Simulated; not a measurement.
Entries from a set of simulations; values are calculated unless marked as measured.

```cif
data_hf2nf2
_symmetry_space_group_name_H-M 'P 1'
_symmetry_Int_Tables_number 1
_cell_length_a 3.1988
_cell_length_b 3.1988
_cell_length_c 28.6564
_cell_angle_alpha 90.000
_cell_angle_beta 90.000
_cell_angle_gamma 120.000
_cell_volume 253.94
loop_
_atom_site_label
_atom_site_type_symbol
_atom_site_fract_x
_atom_site_fract_y
_atom_site_fract_z
_atom_site_occupancy
F1 F 0.33333 0.66667 0.29662 1
Hf2 Hf 0.66667 0.33333 0.34194 1
N3 N 0.00000 0.00000 0.38141 1
Hf4 Hf 0.33333 0.66667 0.42097 1
F5 F 0.66667 0.33333 0.46599 1
F6 F 0.33333 0.66667 0.53401 1
Hf7 Hf 0.66667 0.33333 0.57903 1
N8 N 0.00000 0.00000 0.61859 1
Hf9 Hf 0.33333 0.66667 0.65806 1
F10 F 0.66667 0.33333 0.70338 1
_calc_subject 'Simulated STM of Hf2NF2 MXene, 2 layers, AA'
_calc_method 'plane-wave DFT, LDA, built-in PAW; Tersoff-Hamann images (and 1 further level or step)'
_calc_program 'unnamed code'
_calc_settings_of_one_run 'cutoff 600 eV, 24×24×1 k-mesh, Fermi-Dirac occupations, smearing width 0.05 eV, surface Hf2NF2 MXene, 2 layers, AA, biases (-0.8, -2, -3, 0.8, 2, 3) V, heights (3, 4.5) Å'
_calc_cost '4 runs, 15 min in all on 4 threads of Arm Neoverse V1, shared host (the runs of this entry)'
_calc_notes 'The program’s warnings: xc potential rough in thin density. The first relaxation ran with spin and lost its moment, and the later runs have none; other magnetic states were not tried. Spin-orbit coupling is left out, which matters for the bands of elements this heavy. The MXene’s terminations sit over the metal atoms of its far layer; the site over carbon or nitrogen, which some compounds prefer, was not run.'
_calc_work_function '3.27 eV'
_calc_filled_states_sample_bias_minus_0p8_v_setpoint_the_mean_density_at_3_a 'corrugation 0.29 Å, highest over F'
_calc_filled_states_sample_bias_minus_0p8_v_setpoint_the_mean_density_at_4p5_a 'corrugation 0.059 Å, highest over F'
_calc_filled_states_sample_bias_minus_2_v_setpoint_the_mean_density_at_3_a 'corrugation 0.32 Å, highest over F'
_calc_filled_states_sample_bias_minus_2_v_setpoint_the_mean_density_at_4p5_a 'corrugation 0.067 Å, highest over F'
_calc_filled_states_sample_bias_minus_3_v_setpoint_the_mean_density_at_3_a 'corrugation 0.31 Å, highest over F'
_calc_filled_states_sample_bias_minus_3_v_setpoint_the_mean_density_at_4p5_a 'corrugation 0.065 Å, highest over F'
_calc_empty_states_sample_bias_plus_0p8_v_setpoint_the_mean_density_at_3_a 'corrugation 0.010 Å, highest over F'
_calc_empty_states_sample_bias_plus_0p8_v_setpoint_the_mean_density_at_4p5_a 'corrugation 0.0053 Å, too flat to name a site'
_calc_empty_states_sample_bias_plus_2_v_setpoint_the_mean_density_at_3_a 'corrugation 0.011 Å, highest over Hf'
_calc_empty_states_sample_bias_plus_2_v_setpoint_the_mean_density_at_4p5_a 'corrugation 0.0045 Å, too flat to name a site'
```

[Logs are printed without paths, hosts, clocks, repeated set-up lines and the standing remarks that a program may print on its own settings, such as how far it seeks lower states.]

[Hosts, paths, dates, database ids (printed as entryN), source tags and the programs' standing remarks are cut or masked in the printed files.]
